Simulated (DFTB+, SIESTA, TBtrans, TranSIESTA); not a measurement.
# DFTB without charge response against a PBE, DZP reference: molecules between atomic chains

How far does the conductance move between the reference level (PBE, DZP, open boundaries) and DFTB without charge response?

Set-up. SIESTA 5.4.2 with TranSIESTA and TBtrans: numerical atomic orbitals, PseudoDojo norm-conserving files converted to PSML, energy shift 0.01 Ry unless named, half-infinite leads by self-energies, 300 K. The conductance is the thermal mean of T(E) in units of G0 = 2e²/h for one cell. Reference: PBE, DZP, open boundaries. Compared level: DFTB+ 25.1 with libNEGF, the non-self-consistent set shipped with CP2K. Both levels of a row ran on one geometry, relaxed or as built as listed.

The runs side by side:

| row | junction | relaxed | channels of the lead, reference | G (G0), reference | G (G0), DFTB without charge response | ratio | r.m.s. difference of T(E), ±0.6 eV | core-min, reference |
| --- | --- | --- | --- | --- | --- | --- | --- | --- |
| 1 | diisocyanobenzene between two C chains | yes | 2.00 | 0.590 | 0.359 | 0.608 | 0.22 | 2.6 |
| 2 | phenylene between two C chains | no | 2.00 | 0.506 | 0.301 | 0.596 | 0.21 | 0.90 |
| 3 | 1,2-ethanediamine between two C chains | yes | 2.00 | 0.0158 | 1.13e−4 | 0.00713 | 0.019 | 2.3 |
| 4 | 1,3-diethynylbenzene between two C chains | yes | 2.00 | 0.00878 | 0.00138 | 0.157 | 0.010 | 2.7 |
| 5 | 1,8-octanediamine (with gauche bonds) between two C chains | no | 2.00 | 2.43e−6 | 1.07e−7 | 0.0440 | 2.1e−6 | 3.3 |

**Answer.** 0 of the 5 junctions come within 10 % of PBE with DZP, and 2 within a factor of 2. The geometric mean of the ratios, exp of the mean of their logarithms, is exp(−2.187) = 0.112, so DFTB without charge response leans low here: 5 of 5 ratios lie on that side of 1; without the row that departs most the mean is 0.224. The largest departure in the logarithm is row 3 (1,2-ethanediamine between two C chains), a ratio of 0.00713.

**Limits.** DZP is a reference here, not the truth: the basis is incomplete, most of all across vacuum, semilocal functionals misplace levels, and spin-orbit coupling is left out. No row is spin-polarised. Times come from shared hosts. Of the 296 sessions of this class, the number left out whole is 172, for an early edition of the runs, faulty files, no convergence, a gapped lead or one at a band edge, G over 15 % from T(E_F), a Fermi level near vacuum, forces over 9 eV/Å or a relaxation far from its end, over 0.1 electron out of balance, couplings past the next layer or a poor join to the electrodes, a rerun that disagreed, or no guest. 89 sessions, partly the same, have records that are kept apart from joined tables.

Wall times in the study that this comes from, which may hold more runs than are used here, on shared hosts:

| program | run | level | formula | atoms | k-mesh | basis | transverse mesh | hardware | runs | wall time |
| --- | --- | --- | --- | --- | --- | --- | --- | --- | --- | --- |
| SIESTA | relaxation | PBE | H2C12N; H4C9N | 28 to 30 | 1×1×4 | DZP | – | 2 MPI ranks of Intel Xeon 6975P-C (Granite Rapids) | 2 | 5.3 to 6.3 min each |
| SIESTA | SCF | PBE | C | 6 | 1×1×2 | DZP | 1×1 | 2 MPI ranks of Intel Xeon 6975P-C (Granite Rapids) | 2 | 6.8 to 7 s each |
| TranSIESTA | SCF | PBE | H2C12N; H4C9N | 28 to 30 | 1×1×2 | DZP | 1×1 | 2 MPI ranks of Intel Xeon 6975P-C (Granite Rapids) | 2 | 56 to 65 s each |
| TBtrans | transmission | PBE | H2C12N; H4C9N | 28 to 30 | 1×1×2 | DZP | 1×1 | 2 MPI ranks of Intel Xeon 6975P-C (Granite Rapids) | 2 | 5.9 to 6.2 s each |
| SIESTA | SCF | PBE | C | 6 | 1×1×2 | DZP | 1×1 | 1 thread of AMD EPYC 7R43 (Zen 3) | 1 | 13 s |
| TranSIESTA | SCF | PBE | H2C11 | 26 | 1×1×2 | DZP | 1×1 | 1 thread of AMD EPYC 7R43 (Zen 3) | 1 | 1.8 min |
| TBtrans | transmission | PBE | H2C11 | 26 | 1×1×2 | DZP | 1×1 | 1 thread of AMD EPYC 7R43 (Zen 3) | 1 | 12 s |
| SIESTA | relaxation | PBE | H2C13 | 30 | 1×1×4 | DZP | – | 2 MPI ranks of Intel Xeon Platinum 8375C at 2.90GHz (Ice Lake) | 1 | 7 min |
| SIESTA | SCF | PBE | C | 6 | 1×1×2 | DZP | 1×1 | 2 MPI ranks of Intel Xeon Platinum 8375C at 2.90GHz (Ice Lake) | 1 | 7.1 s |
| TranSIESTA | SCF | PBE | H2C13 | 30 | 1×1×2 | DZP | 1×1 | 2 MPI ranks of Intel Xeon Platinum 8375C at 2.90GHz (Ice Lake) | 1 | 66 s |
| TBtrans | transmission | PBE | H2C13 | 30 | 1×1×2 | DZP | 1×1 | 2 MPI ranks of Intel Xeon Platinum 8375C at 2.90GHz (Ice Lake) | 1 | 6.6 s |
| SIESTA | SCF | PBE | C | 6 | 1×1×2 | DZP | 1×1 | 1 thread of Intel Xeon Platinum 8559C (Emerald Rapids) | 1 | 12 s |
| TranSIESTA | SCF | PBE | H10C12N | 46 | 1×1×2 | DZP | 1×1 | 1 thread of Intel Xeon Platinum 8559C (Emerald Rapids) | 1 | 2.9 min |
| TBtrans | transmission | PBE | H10C12N | 46 | 1×1×2 | DZP | 1×1 | 1 thread of Intel Xeon Platinum 8559C (Emerald Rapids) | 1 | 11 s |

Each time is that of one step. Some steps read the files of earlier runs, which need not all be listed here.
